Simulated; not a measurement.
# Phonon-limited resistivity of NbCuNi in the AlB2 type

Aim: how strongly do electrons couple to phonons in NbCuNi in the AlB2 type, and what resistivity does that give?

Program: an electronic-structure code. Level of theory: DFT PBE, scalar-relativistic, plane waves, PAW; PAW set soft_1. Results are calculated unless marked as measured.

The structure was built from a prototype and need not be the compound's stable phase.

## Step 1: Set-up

Symmetry: P-6m2, No. 187, hexagonal system. The conventional cell has a = 3.549 Å, b = 3.549 Å, c = 3.726 Å, α = 90.00°, β = 90.00°, γ = 120.00°. Nb has 6 Ni at 2.77 Å and 6 Cu at 2.77 Å nearest. Cu has 3 Ni at 2.05 Å and 6 Nb at 2.77 Å nearest. Nearest to Ni lie 3 Cu at 2.05 Å and 6 Nb at 2.77 Å. Farther neighbours are not listed.

Structure file:

```cif
data_structure
_symmetry_space_group_name_H-M 'P-6m2'
_symmetry_Int_Tables_number 187
_cell_length_a 3.5486
_cell_length_b 3.5486
_cell_length_c 3.7260
_cell_angle_alpha 90.000
_cell_angle_beta 90.000
_cell_angle_gamma 120.000
_cell_volume 40.63
loop_
_atom_site_label
_atom_site_type_symbol
_atom_site_symmetry_multiplicity
_atom_site_Wyckoff_symbol
_atom_site_fract_x
_atom_site_fract_y
_atom_site_fract_z
_atom_site_occupancy
Nb1 Nb 1 a 0.00000 0.00000 0.00000 1
Cu1 Cu 1 d 0.33333 0.66667 0.50000 1
Ni1 Ni 1 f 0.66667 0.33333 0.50000 1
```

## Step 2: Rough relaxation

Large forces or a large pressure at the start call for a first relaxation with loose thresholds.

The input, input.yaml:

```yaml
crystal:
  lattice:
    - [3.54858, 0.0, 0.0]
    - [-1.77429, 3.07316, 0.0]
    - [0.0, 0.0, 3.72601]
  atoms:
    - { symbol: Nb, position: [0.0, 0.0, 0.0] }
    - { symbol: Cu, position: [0.33333333, 0.66666667, 0.5] }
    - { symbol: Ni, position: [0.66666667, 0.33333333, 0.5] }
kpoints:
  mp_grid: { grid: [6, 6, 6] }
hamiltonian:
  xc: pbe
  pseudopotentials: { kind: paw, paw: { folder: soft_1 } }
scf:
  occupations: { method: gaussian, width: 0.1 }
output:
  forces: true
  stress: true
  eigenvalues: true
relax:
  adjacent_minimum: "off"
  f_tol: 0.05
  max_steps: 80
  cell: { stress_tol: 0.5 }
```

Command:

```bash
> dft run input.yaml --threads 4 --pin off --max-ram 12288MiB --backend cpu --events-out ev --progress --plain --runs-dir out
```

Numbers of over 12 decimals in the logs are rounded to 6 here.

Log:

```text
The last accepted step is kept in <dir> (removed where the run ends without a failure and the disk answers)
Engine: dft, x86_64-unknown-linux-gnu
Pseudopotentials: kind: paw
Pseudopotential: Nb, paw, valence charge 13, recommended cutoff 420 eV (normal), soft_1/Nb.paw
Pseudopotential: Cu, paw, valence charge 19, recommended cutoff 420 eV (normal), soft_1/Cu.paw
Pseudopotential: Ni, paw, valence charge 18, recommended cutoff 420 eV (normal), soft_1/Ni.paw
Functional definition: PBE
  parameter kappa = 0.804
  parameter beta = 0.066725
  exchange = pbe_x(kappa = kappa, mu = beta*pi^2/3)
  correlation = pbe_c(beta = beta)
Crystal: 3 atoms, lattice volume = 40.633 Å³
Basis set: ecut = 420 eV, 787 PW (Γ), exchange–correlation on 48×48×50 points (8 copies of the dense FFT grid, shifted against one another)
Bands: 30, of which v1, the nominal top of the filled ones, is band 25 counted from 1 (24 counted from 0)
Symmetry: 12 space group operations
Space group: P-6m2 (ITA 187), of the structure as read, at distance tolerance 3.4e-5 Å
k-points: 28 of 216 (time reversal used)
Non-local potential: Nb, projectors of the file, l = 0: 3, l = 1: 2, l = 2: 2, l = 3: 1
Non-local potential: Cu, projectors of the file, l = 0: 3, l = 1: 2, l = 2: 3, l = 3: 1
Non-local potential: Ni, projectors of the file, l = 0: 3, l = 1: 2, l = 2: 3, l = 3: 1
PAW form: soft (Blöchl's): semilocal exchange-correlation on the pseudo side does not see the compensation charge
PAW one-centre angular grid: Nb, 590 points (default); XC on 64 Gauss nodes
PAW one-centre angular grid: Cu, 590 points (default); XC on 64 Gauss nodes
PAW one-centre angular grid: Ni, 590 points (default); XC on 64 Gauss nodes
Initial density: superposition of atomic densities (chi_scale 0.1, normalization cell, long waves kept (reshape's long-wave potential 0.00 eV rms))
Initial wavefunctions: pseudopotential atomic-orbital guess
Functional: x = pbe(κ = 0.804, μ = 0.219515), c = pbe(β = 0.066725)
SCF iter   1: F=—  HF=-17020.999992 eV  |F-HF|=—  |Δ(HF+E_count)|=         —  Δρ=4.49e-1  dr2=6.01e1  ethr=3.10e-3  ⟨swp⟩=4.6  Hψ=2823  notcnv=0
preconditioner: auto → Kerker (q_TF=auto, 2.824 Å⁻¹)  [metal: Δε(μ)=0.027 eV  Ē_g=11.048 eV  σ=0.100 eV  W_gap=0.15  n_scr=20 (ndim 8)  ℏωp=33.0 eV  f_vac=0.000  D(μ)=7.19/eV (n_scr^D=120)]
SCF iter   2: F=—  HF=-17016.251332 eV  |F-HF|=—  |Δ(HF+E_count)|=    4.75e0  Δρ=1.53e-1  dr2=7.73e0  ethr=3.10e-3  ⟨swp⟩=2.9  Hψ=1967  notcnv=0  defer=7
SCF iter   3: F=—  HF=-17015.210648 eV  |F-HF|=—  |Δ(HF+E_count)|=    1.04e0  Δρ=5.27e-2  dr2=1.22e0  ethr=3.10e-3  ⟨swp⟩=2.0  Hψ=1511  notcnv=0  defer=9
SCF iter   4: F=—  HF=-17015.089592 eV  |F-HF|=—  |Δ(HF+E_count)|=   1.21e-1  Δρ=2.14e-2  dr2=2.38e-1  ethr=2.43e-3  ⟨swp⟩=2.5  Hψ=1273  notcnv=0  defer=9
SCF iter   5: F=—  HF=-17015.095849 eV  |F-HF|=—  |Δ(HF+E_count)|=   6.26e-3  Δρ=2.02e-2  dr2=8.09e-2  ethr=4.77e-4  ⟨swp⟩=2.1  Hψ=1484  notcnv=0  defer=6
SCF iter   6: F=—  HF=-17015.081379 eV  |F-HF|=—  |Δ(HF+E_count)|=   1.45e-2  Δρ=3.27e-3  dr2=4.71e-3  ethr=1.62e-4  ⟨swp⟩=2.0  Hψ=1260  notcnv=0  defer=6
SCF iter   7: F=—  HF=-17015.081535 eV  |F-HF|=—  |Δ(HF+E_count)|=   1.56e-4  Δρ=4.58e-3  dr2=8.11e-3  ethr=9.43e-6  ⟨swp⟩=2.0  Hψ=1174  notcnv=0  defer=6
SCF iter   8: F=—  HF=-17015.080709 eV  |F-HF|=—  |Δ(HF+E_count)|=   8.26e-4  Δρ=4.95e-4  dr2=9.27e-5  ethr=9.43e-6  ⟨swp⟩=2.0  Hψ=1081  notcnv=0  defer=6
SCF iter   9: F=—  HF=-17015.080701 eV  |F-HF|=—  |Δ(HF+E_count)|=   8.32e-6  Δρ=3.05e-4  dr2=3.25e-5  ethr=1.85e-7  ⟨swp⟩=2.0  Hψ=1351  notcnv=0  defer=6
SCF iter  10: F=—  HF=-17015.080730 eV  |F-HF|=—  |Δ(HF+E_count)|=   2.86e-5  Δρ=7.91e-5  dr2=2.92e-6  ethr=6.51e-8  ⟨swp⟩=2.1  Hψ=1104  notcnv=0  defer=6
SCF iter  11: F=—  HF=-17015.080729 eV  |F-HF|=—  |Δ(HF+E_count)|=   3.10e-7  Δρ=2.24e-5  dr2=1.36e-7  ethr=5.85e-9  ⟨swp⟩=2.4  Hψ=1376  notcnv=0  defer=6
SCF iter  12: F=-17015.080729 eV  HF=-17015.080729 eV  |F-HF|=4.21e-9  |Δ(HF+E_count)|=   9.11e-9  Δρ=5.77e-6  dr2=7.78e-9  ethr=2.00e-10  ⟨swp⟩=5.2  Hψ=3034  notcnv=0
SCF 1 converged in 12 iterations: F = -17015.080729 eV  dr2 = 7.78e-9
  greatest PAW one-centre occupation: 1.000 electrons in one spin orbital (limit 2), on the Ni atom at site 2 (counted from 0), in its partial waves of l = 1
relax step   1: F+E_penalty+E_count = -17015.08072920 eV  Δ(F+E_penalty+E_count) = +0.000e0 eV  max|allowed force component| = 1.002e-16 eV/Å  Δτ_max = 0.0000 Å  P = +23.805 GPa  Ω = 40.633 Å³  (12 SCF iters, dr2 threshold 1.00e-7 eV, accepted)
Crystal: 3 atoms, lattice volume = 43.304 Å³
Basis set: ecut = 420 eV, 877 PW (Γ), exchange–correlation on 48×48×50 points (8 copies of the dense FFT grid, shifted against one another)
Initial density: handed on by an earlier stage of this run
Initial wavefunctions: those handed on with the density
iter 1 solved again at ethr=6.86e-4 eV; its pass at ethr=3.10e-3 eV (dr2=3.43e-1 eV) is discarded
SCF iter   1: F=—  HF=-17015.893187 eV  |F-HF|=—  |Δ(HF+E_count)|=         —  Δρ=3.11e-2  dr2=3.47e-1  ethr=6.86e-4  ⟨swp⟩=1.5  Hψ=4952  notcnv=0
preconditioner: auto → Kerker (q_TF=auto, 2.794 Å⁻¹)  [metal: Δε(μ)=0.019 eV  Ē_g=10.566 eV  σ=0.100 eV  W_gap=0.11  n_scr=20 (ndim 8)  ℏωp=31.9 eV  f_vac=0.000  D(μ)=6.39/eV (n_scr^D=94)]
SCF iter   2: F=—  HF=-17015.858537 eV  |F-HF|=—  |Δ(HF+E_count)|=   3.47e-2  Δρ=8.56e-3  dr2=3.82e-2  ethr=6.86e-4  ⟨swp⟩=2.4  Hψ=1348  notcnv=0
SCF iter   3: F=—  HF=-17015.852094 eV  |F-HF|=—  |Δ(HF+E_count)|=   6.44e-3  Δρ=5.09e-3  dr2=1.59e-2  ethr=7.64e-5  ⟨swp⟩=2.0  Hψ=1408  notcnv=0
SCF iter   4: F=—  HF=-17015.850952 eV  |F-HF|=—  |Δ(HF+E_count)|=   1.14e-3  Δρ=2.44e-3  dr2=2.42e-3  ethr=3.18e-5  ⟨swp⟩=2.2  Hψ=1101  notcnv=0
SCF iter   5: F=—  HF=-17015.851005 eV  |F-HF|=—  |Δ(HF+E_count)|=   5.29e-5  Δρ=1.24e-3  dr2=4.42e-4  ethr=4.84e-6  ⟨swp⟩=2.3  Hψ=1278  notcnv=0
SCF iter   6: F=—  HF=-17015.850952 eV  |F-HF|=—  |Δ(HF+E_count)|=   5.34e-5  Δρ=3.04e-4  dr2=3.56e-5  ethr=8.83e-7  ⟨swp⟩=2.0  Hψ=1183  notcnv=0
SCF iter   7: F=—  HF=-17015.850947 eV  |F-HF|=—  |Δ(HF+E_count)|=   4.95e-6  Δρ=8.15e-5  dr2=3.26e-6  ethr=7.12e-8  ⟨swp⟩=2.2  Hψ=1389  notcnv=0
SCF iter   8: F=—  HF=-17015.850945 eV  |F-HF|=—  |Δ(HF+E_count)|=   1.98e-6  Δρ=3.47e-5  dr2=4.23e-7  ethr=6.53e-9  ⟨swp⟩=2.0  Hψ=1542  notcnv=0
SCF iter   9: F=—  HF=-17015.850945 eV  |F-HF|=—  |Δ(HF+E_count)|=   1.94e-7  Δρ=2.14e-5  dr2=1.28e-7  ethr=6.00e-10  ⟨swp⟩=6.6  Hψ=4047  notcnv=0
SCF iter  10: F=-17015.850945 eV  HF=-17015.850945 eV  |F-HF|=4.11e-9  |Δ(HF+E_count)|=   5.09e-8  Δρ=3.56e-6  dr2=4.61e-9  ethr=2.55e-10  ⟨swp⟩=4.3  Hψ=3053  notcnv=0
[...]
[... from here on, the SCF cycles and remarks between the steps are left out ...]
relax step   4: F+E_penalty+E_count = -17016.66688996 eV  Δ(F+E_penalty+E_count) = -3.696e-1 eV  max|allowed force component| = 3.315e-17 eV/Å  Δτ_max = 0.0000 Å  P = +0.481 GPa  Ω = 42.538 Å³  energy of the carried Pulay correction = -1.565e-3 eV  (8 SCF iters, dr2 threshold 3.00e-7 eV, accepted)
relax step   5: F+E_penalty+E_count = -17016.97714663 eV  Δ(F+E_penalty+E_count) = -3.103e-1 eV  max|allowed force component| = 1.927e-17 eV/Å  Δτ_max = 0.0000 Å  P = +0.702 GPa  Ω = 41.603 Å³  energy of the carried Pulay correction = -1.206e-3 eV  (8 SCF iters, dr2 threshold 3.00e-7 eV, accepted)
relax step   6: F+E_penalty+E_count = -17017.24531576 eV  Δ(F+E_penalty+E_count) = -2.682e-1 eV  max|allowed force component| = 4.240e-17 eV/Å  Δτ_max = 0.0000 Å  P = +1.537 GPa  Ω = 40.541 Å³  energy of the carried Pulay correction = -7.572e-4 eV  (6 SCF iters, dr2 threshold 3.00e-7 eV, accepted)
relax step   7: F+E_penalty+E_count = -17017.40330697 eV  Δ(F+E_penalty+E_count) = -1.580e-1 eV  max|allowed force component| = 4.395e-17 eV/Å  Δτ_max = 0.0000 Å  P = +3.139 GPa  Ω = 39.468 Å³  energy of the carried Pulay correction = -2.908e-4 eV  (7 SCF iters, dr2 threshold 3.00e-7 eV, accepted)
relax step   8: F+E_penalty+E_count = -17017.41455675 eV  Δ(F+E_penalty+E_count) = -1.125e-2 eV  max|allowed force component| = 9.483e-17 eV/Å  Δτ_max = 0.0000 Å  P = -1.221 GPa  Ω = 40.093 Å³  energy of the carried Pulay correction = -6.955e-4 eV  (7 SCF iters, dr2 threshold 3.00e-7 eV, accepted)
relax step   9: F+E_penalty+E_count = -17017.41530124 eV  Δ(F+E_penalty+E_count) = -7.445e-4 eV  max|allowed force component| = 4.934e-17 eV/Å  Δτ_max = 0.0000 Å  P = +0.425 GPa  Ω = 39.771 Å³  energy of the carried Pulay correction = -5.141e-4 eV  (6 SCF iters, dr2 threshold 3.00e-7 eV, accepted)
relax step  10: F+E_penalty+E_count = -17017.41554123 eV  Δ(F+E_penalty+E_count) = -2.400e-4 eV  max|allowed force component| = 2.776e-17 eV/Å  Δτ_max = 0.0000 Å  P = -0.008 GPa  Ω = 39.868 Å³  energy of the carried Pulay correction = -5.656e-4 eV  (6 SCF iters, dr2 threshold 3.00e-7 eV, accepted)
relax step  11: F+E_penalty+E_count = -17017.50840678 eV  Δ(F+E_penalty+E_count) = -9.287e-2 eV  max|allowed force component| = 2.159e-17 eV/Å  Δτ_max = 0.0000 Å  P = +3.633 GPa  Ω = 39.868 Å³  stress off target by 5.41e0 GPa  SCF on the basis re-selected at this cell (its energy is not comparable with the rows above)  (7 SCF iters)
relax step  12: F+E_penalty+E_count = -17017.52620647 eV  Δ(F+E_penalty+E_count) = -1.780e-2 eV  max|allowed force component| = 6.014e-17 eV/Å  Δτ_max = 0.0000 Å  P = +1.051 GPa  Ω = 40.388 Å³  energy of the carried Pulay correction = -2.316e-4 eV  (6 SCF iters, dr2 threshold 3.00e-7 eV, accepted)
relax step  13: F+E_penalty+E_count = -17017.52779095 eV  Δ(F+E_penalty+E_count) = -1.584e-3 eV  max|allowed force component| = 3.238e-17 eV/Å  Δτ_max = 0.0000 Å  P = +0.097 GPa  Ω = 40.600 Å³  energy of the carried Pulay correction = -3.248e-4 eV  (6 SCF iters, dr2 threshold 3.00e-7 eV, accepted)
iter 1 solved again at ethr=5.61e-8 eV; its pass at ethr=3.10e-3 eV (dr2=2.80e-5 eV) is discarded
SCF iter   1: F=—  HF=-17017.527142 eV  |F-HF|=—  |Δ(HF+E_count)|=         —  Δρ=1.00e-3  dr2=8.64e-6  ethr=5.61e-8  ⟨swp⟩=3.0  Hψ=5359  notcnv=0
preconditioner: auto → none  [metal: Δε(μ)=0.038 eV  Ē_g=10.828 eV  σ=0.100 eV  W_gap=0.21  n_scr=8 (ndim 8)  ℏωp=33.0 eV  f_vac=0.000  D(μ)=3.64/eV (n_scr^D=44)]
SCF iter   2: F=—  HF=-17017.527853 eV  |F-HF|=—  |Δ(HF+E_count)|=   7.11e-4  Δρ=5.00e-4  dr2=2.14e-6  ethr=1.73e-8  ⟨swp⟩=1.0  Hψ=840  notcnv=0
SCF iter   3: F=—  HF=-17017.528093 eV  |F-HF|=—  |Δ(HF+E_count)|=   2.40e-4  Δρ=1.23e-5  dr2=3.12e-8  ethr=4.28e-9  ⟨swp⟩=1.0  Hψ=840  notcnv=0
iter 4 did not close the SCF: its close was put off for the readings that it lacked (scf_convergence_deferred on its scf_iter line)
SCF iter   4: F=-17017.528093 eV  HF=-17017.528093 eV  |F-HF|=6.48e-10  |Δ(HF+E_count)|=   3.17e-8  Δρ=1.13e-6  dr2=1.73e-10  ethr=6.24e-11  ⟨swp⟩=2.1  Hψ=1181  notcnv=0
iter 5 did not close the SCF: its close was put off for the readings that it lacked (scf_convergence_deferred on its scf_iter line)
SCF iter   5: F=-17017.528093 eV  HF=-17017.528093 eV  |F-HF|=3.64e-12  |Δ(HF+E_count)|=  6.91e-10  Δρ=3.40e-7  dr2=2.57e-11  ethr=1.00e-12  ⟨swp⟩=2.1  Hψ=1193  notcnv=0
SCF iter   6: F=-17017.528093 eV  HF=-17017.528093 eV  |F-HF|=7.28e-12  |Δ(HF+E_count)|=  1.46e-11  Δρ=1.39e-7  dr2=3.94e-12  ethr=1.00e-12  ⟨swp⟩=2.0  Hψ=2253  notcnv=0
SCF 14 converged in 6 iterations: F = -17017.528093 eV  dr2 = 3.94e-12
relax step  14: F+E_penalty+E_count = -17017.52809344 eV  Δ(F+E_penalty+E_count) = -3.025e-4 eV  max|allowed force component| = 2.467e-17 eV/Å  Δτ_max = 0.0000 Å  P = +0.096 GPa  Ω = 40.600 Å³  stress off target by 9.96e-2 GPa  SCF on the basis re-selected at this cell (its energy is not comparable with the rows above)  (6 SCF iters)
basis re-selected at this cell: Δ(F+E_penalty+E_count) = -3.025e-4 eV, ΔP = -0.001 GPa vs the last step (what re-selecting the basis moved, of the pressure what is left beyond the Pulay correction that the steps carried, after the strain that the cell walked since its last selection, with what the two solves' SCF thresholds leave and, on support functions, any second-order correction that the steps lacked; it is no m [...]
SCF converged after 6 iterations
Free energy (F): -17017.528093 eV
Harris-Foulkes:  -17017.528093 eV  (|F-HF|=7.28e-12)
Internal energy: -17017.509882 eV  (E = F + TS)
E sigma→0 (E₀):  -17017.518988 eV
Entropy (-TS):   -0.018212 eV (-6.071 meV/atom)
Fermi energy:    17.392659 eV
--- Per-component energies (eV) ---
  E_band       = -719.017866
  E_kinetic    = 975.903244
  E_local      = -8584.267944  (includes V_loc(G=0)·N_el)
  E_nonlocal   = 860.385261
  E_hartree    = 3958.256996
  E_xc         = -348.710222
  E_vxc        = -436.846743  (∫ρ·V_xc dr)
  E_paw        = -6549.549845  (= ΣΔE_a)
  E_vpaw       = -1450.707514  (= ΣTr[D̂ρ^β])
  E_aug_tail   = 0.002064  (compensation charges beyond the density's cutoff)
  E_ewald      = -7329.529435
  E_smearing   = -0.018212  (= −TS)
  E_closure    = 0.000000  (closes the sum)
  Σ components = -17017.528093   (vs F -17017.528093, Δ=0.00e0)
--- Forces (eV/Å), atoms counted from 1 ---
  atom   1  Nb     0.00000000     0.00000000     0.00000000
  atom   2  Cu     0.00000000     0.00000000     0.00000000
  atom   3  Ni    -0.00000000    -0.00000000    -0.00000000
  max |Σ_I F_I| component: 1.16e-17 eV/Å
--- Stress (GPa, compression-positive) ---
        0.099594       0.000000      -0.000000
        0.000000       0.099594      -0.000000
       -0.000000       0.000000       0.089593
  P = ⅓ Tr σ = 0.0963 GPa (0.963 kbar)
--- Band table (eV; the first three rows and the last of 28) ---
  k-point 0: bands = [... 21 lower, 16.1501, 16.3427, 16.3427, 16.4868, 16.4868, 21.4060, 21.4060, 22.8984, ... 1 higher]
  k-point 1: bands = [... 21 lower, 16.0392, 16.0392, 17.1816, 17.3225, 17.3225, 19.9065, 19.9065, 23.1292, ... 1 higher]
  k-point 2: bands = [... 21 lower, 15.7151, 16.2206, 18.5759, 18.5759, 18.9258, 18.9258, 19.1920, 23.8471, ... 1 higher]
  k-point 27: bands = [... 21 lower, 16.4857, 16.5843, 17.2878, 17.4230, 17.6083, 20.0653, 21.4151, 22.3363, ... 1 higher]
--- Relaxed structure (12 steps of the walk, 12 accepted, 2 SCFs on fresh bases) ---
  F+E_penalty+E_count = -17017.52809344 eV   max|allowed force component| = 2.467e-17 eV/Å   (the final SCF, on the basis selected at the relaxed cell)
  cell:  # Å, volume = 40.5998 Å³
    - [4.214097, 3.6943608955653264e-17, 6.8258771705255894e-18]
    - [-2.107048, 3.649515, -3.4129385852627916e-18]
    - [7.167173450946116e-18, 0, 2.639880]
  atoms:
    - { symbol: Nb, position: [0, 0, 0] }
    - { symbol: Cu, position: [0.333333, 0.666667, 0.5] }
    - { symbol: Ni, position: [0.666667, 0.333333, 0.5] }
```

The job ended after 33 s (4 threads of Intel Xeon Platinum 8488C (Sapphire Rapids), shared host; peak memory 0.48 GiB; 2 min of CPU time).

This run has no spin polarisation, although Ni can carry a moment.

The steps of the relaxation:

| step | energy less that of the first step (eV) | largest force component (eV/Å) | pressure (GPa) | volume (Å³) |
| --- | --- | --- | --- | --- |
| 1 | 0.0000 | 0.0000 | 23.81 | 40.63 |
| 2 | -0.7702 | 0.0000 | 5.16 | 43.30 |
| 3 | -1.2166 | 0.0000 | 1.34 | 43.25 |
| 4 | -1.5862 | 0.0000 | 0.48 | 42.54 |
| 5 | -1.8964 | 0.0000 | 0.70 | 41.60 |
| 6 | -2.1646 | 0.0000 | 1.54 | 40.54 |
| 7 | -2.3226 | 0.0000 | 3.14 | 39.47 |
| 8 | -2.3338 | 0.0000 | -1.22 | 40.09 |
| 9 | -2.3346 | 0.0000 | 0.43 | 39.77 |
| 10 | -2.3348 | 0.0000 | -0.01 | 39.87 |
| 11* | -2.4277 | 0.0000 | 3.63 | 39.87 |
| 12 | -2.4455 | 0.0000 | 1.05 | 40.39 |
| 13 | -2.4471 | 0.0000 | 0.10 | 40.60 |
| 14* | -2.4474 | 0.0000 | 0.10 | 40.60 |

Relaxation steps marked * repeat the geometry before them on a plane-wave basis chosen anew for their cell, so energy and pressure can jump there.

The run keeps the 12 symmetry operations that it works with, so distortions that break them were not tested.

| cell as run | before | after | change |
| --- | --- | --- | --- |
| a (Å) | 3.549 | 4.214 | +18.8 % |
| b (Å) | 3.549 | 4.214 | +18.8 % |
| c (Å) | 3.726 | 2.640 | -29.1 % |
| volume (Å³/atom) | 13.54 | 13.53 | -0.1 % |

Final coordinates:

```xyz
3
Lattice="4.2141 0.0000 0.0000 -2.1070 3.6495 0.0000 0.0000 0.0000 2.6399" Properties=species:S:1:pos:R:3 pbc="T T T"
Nb    0.0000    0.0000    0.0000
Cu    0.0000    2.4330    1.3199
Ni    2.1070    1.2165    1.3199
```

This step gave:

| Quantity | Value |
| --- | --- |
| pressure | 0.09626 GPa |
| volume per atom | 13.53 Å³/atom |
| metallic on mesh | yes |
| gap on the k-mesh | 0 eV |

The largest force is now zero by symmetry and the largest stress component 0.100 GPa.

## Step 3: Relaxing cell and atoms

Lattice constant and positions set the bands and the force constants, so the cell is relaxed first.

input.yaml, the sections that differ from step 2:

```yaml
crystal:
  lattice:
    - [4.2140966474, 0.0, 0.0]
    - [-2.1070483237, 3.6495147506, 0.0]
    - [0.0, 0.0, 2.6398800689]
  atoms:
    - { symbol: Nb, position: [0.0, 0.0, 0.0] }
    - { symbol: Cu, position: [0.3333333333, 0.6666666667, 0.5] }
    - { symbol: Ni, position: [0.6666666667, 0.3333333333, 0.5] }
kpoints:
  mp_grid: { grid: [9, 9, 12] }
relax:
  adjacent_minimum: "off"
  f_tol: 0.005
  max_steps: 80
  cell: { stress_tol: 0.05 }
# hamiltonian, scf, output: as in step 2
```

Log:

```text
[the first part of the log is left out]
  E_vxc        = -436.961101  (∫ρ·V_xc dr)
  E_paw        = -6549.548897  (= ΣΔE_a)
  E_vpaw       = -1450.726588  (= ΣTr[D̂ρ^β])
  E_aug_tail   = 0.002009  (compensation charges beyond the density's cutoff)
  E_ewald      = -7336.722794
  E_smearing   = -0.007885  (= −TS)
  E_closure    = -0.000000  (closes the sum)
  Σ components = -17017.582185   (vs F -17017.582185, Δ=0.00e0)
[...]
--- Stress (GPa, compression-positive) ---
        0.000050      -0.000000      -0.000000
        0.000000       0.000050       0.000000
       -0.000000       0.000000       0.000467
  P = ⅓ Tr σ = 0.0002 GPa (0.002 kbar)
--- Band table (eV; the first three rows and the last of 84) ---
[...]
--- Relaxed structure (3 steps of the walk, 3 accepted, 1 SCFs on fresh bases) ---
[...]
cell:  # Å, volume = 40.4827 Å³
    - [4.211278, 0, 1.7297298800110983e-19]
    - [-2.105639, 3.647074, 0]
    - [1.0835725463656435e-19, 0.0, 2.635790]
  atoms:
    - { symbol: Nb, position: [0, 0, 0] }
    - { symbol: Cu, position: [0.333333, 0.666667, 0.5] }
    - { symbol: Ni, position: [0.666667, 0.333333, 0.5] }
```

Wall time 21 s (4 threads); peak memory 0.54 GiB.

The steps of the relaxation:

| step | energy less that of the first step (eV) | largest force component (eV/Å) | pressure (GPa) | volume (Å³) |
| --- | --- | --- | --- | --- |
| 1 | 0.0000 | 0.0000 | -0.52 | 40.60 |
| 2 | -0.0003 | 0.0000 | 0.07 | 40.47 |
| 3 | -0.0003 | 0.0000 | 0.00 | 40.48 |
| 4 | -0.0002 | 0.0000 | 0.00 | 40.48 |

The log counts 1 steps on a newly chosen plane-wave basis, not all of them marked here; energy and pressure can jump at such steps.

| conventional cell, symmetrised | before | after | change |
| --- | --- | --- | --- |
| a (Å) | 4.214 | 4.211 | -0.1 % |
| b (Å) | 4.214 | 4.211 | -0.1 % |
| c (Å) | 2.640 | 2.636 | -0.2 % |
| volume (Å³/atom) | 13.53 | 13.49 | -0.3 % |

Final coordinates:

```cif
data_structure
_symmetry_space_group_name_H-M 'P 1'
_symmetry_Int_Tables_number 1
_cell_length_a 4.2113
_cell_length_b 4.2113
_cell_length_c 2.6358
_cell_angle_alpha 90.000
_cell_angle_beta 90.000
_cell_angle_gamma 120.000
_cell_volume 40.48
loop_
_atom_site_label
_atom_site_type_symbol
_atom_site_fract_x
_atom_site_fract_y
_atom_site_fract_z
_atom_site_occupancy
Nb1 Nb 0.00000 0.00000 0.00000 1
Cu2 Cu 0.33333 0.66667 0.50000 1
Ni3 Ni 0.66667 0.33333 0.50000 1
```

This step gave:

```yaml
pressure: 1.89e-4 GPa
volume_per_atom: 13.49 Å³/atom
```

The largest force is now zero by symmetry and the largest stress component 4.7e-4 GPa.

[end of part 1 of 4]

[Logs are printed without paths, hosts, clocks, repeated set-up lines and the standing remarks that a program may print on its own settings, such as how far it seeks lower states.]

[Hosts, paths, dates, database ids (printed as entryN), source tags and the programs' standing remarks are cut or masked in the printed files.]
